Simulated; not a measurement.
## ZrSe2 monolayer (1T): energy less the reference against strain, fitted and tested on a withheld row

System: ZrSe2 monolayer (1T), 1 Zr and 2 Se in the cell. From the study “ZrSe2 monolayer (1T): modes against biaxial strain in the plane of the sheet”.

Method: DFT PBE, scalar-relativistic, plane waves, PAW; PAW set soft_1. Settings shared by all rows: cutoff 420 eV. The starting cell was built on a prototype and not taken from a measurement. Only the zone centre was solved, so an instability at another wavevector cannot show here.

Energies are extrapolated to zero smearing, and E0 is that at rest; the cell is clamped and the atoms are relaxed.

Results; the value marked ? is withheld:

| strain (%) | energy less the reference (meV/atom) |
| --- | --- |
| -3 | 19.37 |
| -2 | 8.42 |
| -1 | 2.06 |
| 0 | 0.00 |
| 1 | 1.96 |
| 2 | 7.67 |
| 3 | 16.89 |
| 4 | 29.36 |
| 5 | ? |

**Question.** Fit the rows given and predict the energy less the reference at strain = 5 %.

**Law.** Counted from rest, the energy starts with the square of the strain, and a cubic term holds the first anharmonic part. In symbols, E = c2 x² + c3 x³, x in %, with energy less the reference in meV/atom.

**Fit.** Least squares on 7 rows gives c2 = 2.0153 and c3 = -0.045327.

| strain (%) | computed | fit | computed − fit |
| --- | --- | --- | --- |
| -3 | 19.37 | 19.362 | 0.008 |
| -2 | 8.42 | 8.424 | -0.004 |
| -1 | 2.06 | 2.061 | -0.001 |
| 1 | 1.96 | 1.970 | -0.010 |
| 2 | 7.67 | 7.699 | -0.029 |
| 3 | 16.89 | 16.914 | -0.024 |
| 4 | 29.36 | 29.344 | 0.016 |

The cubic term is negative, so stretching costs less than compression of the same size.

**Prediction.** At strain = 5 % the law predicts 44.717 meV/atom. The computed value is 44.88 meV/atom, 0.163 above the prediction. The row lies beyond the fitted rows, so this is an extrapolation. The miss is 10 times the rms residual of the fit, 0.016.

Wall times in the study that this comes from, which may hold more runs than are used here (PBE, ZrSe2, 3 atoms, cutoff 420 eV), all on 4 threads of AMD EPYC 9R45 (Zen 5), shared host:

| run | k-mesh | runs | wall time |
| --- | --- | --- | --- |
| cell relaxation | 6×6×1 | 1 | 3.9 s |
| cell relaxation | 12×12×1 | 2 | 6.1 to 7 s each |
| DFPT phonons | 12×12×1 | 9 | 32 to 39 s each |
| relaxation of atoms | 12×12×1 | 8 | 4.8 to 7.1 s each |

[Hosts, paths, dates, database ids (printed as entryN), source tags and the programs' standing remarks are cut or masked in the printed files.]
